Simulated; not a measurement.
Entries from a set of simulations; values are calculated unless marked as measured.

Converging the field response of a RbMgF3 (001), MgF2 faces film. The cell holds 13 atoms: 3 Mg, 8 F and 2 Rb. Cell: a = 4.060 Å, b = 4.060 Å, c = 26.120 Å, α = 90.0°, β = 90.0°, γ = 90.0°. It derives from RbMgF3 (perovskite RbMgF3). Vacuum lies along c. The calculation used plane-wave DFT, PBE, built-in PAW (and 4 further levels or steps), with compound RbMgF3, prototype perovskite, face (001), MgF2 faces, units 2, setting first choice in one of its runs. The equivalent conductor thickness, first choice is 5.946 Å, the equivalent conductor thickness, cutoff 600 eV is 5.947 Å and the equivalent conductor thickness, mesh 1x1 is 6.374 Å. The equivalent conductor thickness, vacuum 26 Å is 5.945 Å, the equivalent conductor thickness, LDA, built-in PAW (420 eV) is 6.009 Å and the equivalent conductor thickness, r2SCAN, built-in PAW (500 eV) is 5.736 Å. It took 21 runs, 6.4 min in all on 4 threads of AMD EPYC 7R43, shared host (the runs of this entry). The first choice gives 5.95 Å. Numerical settings off by more than 1 % against it: mesh 1x1 (+7.2 %). The program's warnings: xc potential rough in thin density. The film is symmetric and its atoms are held, so the dipole is the electronic response to the field alone. Times of a few seconds on a shared host rank the settings only roughly.

[Hosts, paths, dates, database ids (printed as entryN), source tags and the programs' standing remarks are cut or masked in the printed files.]

[Maps of the electrostatic potential energy from the program leave out the sawtooth potential of an applied field or a dipole correction, so their vacuum need not be flat; planar profiles and work functions include it.]
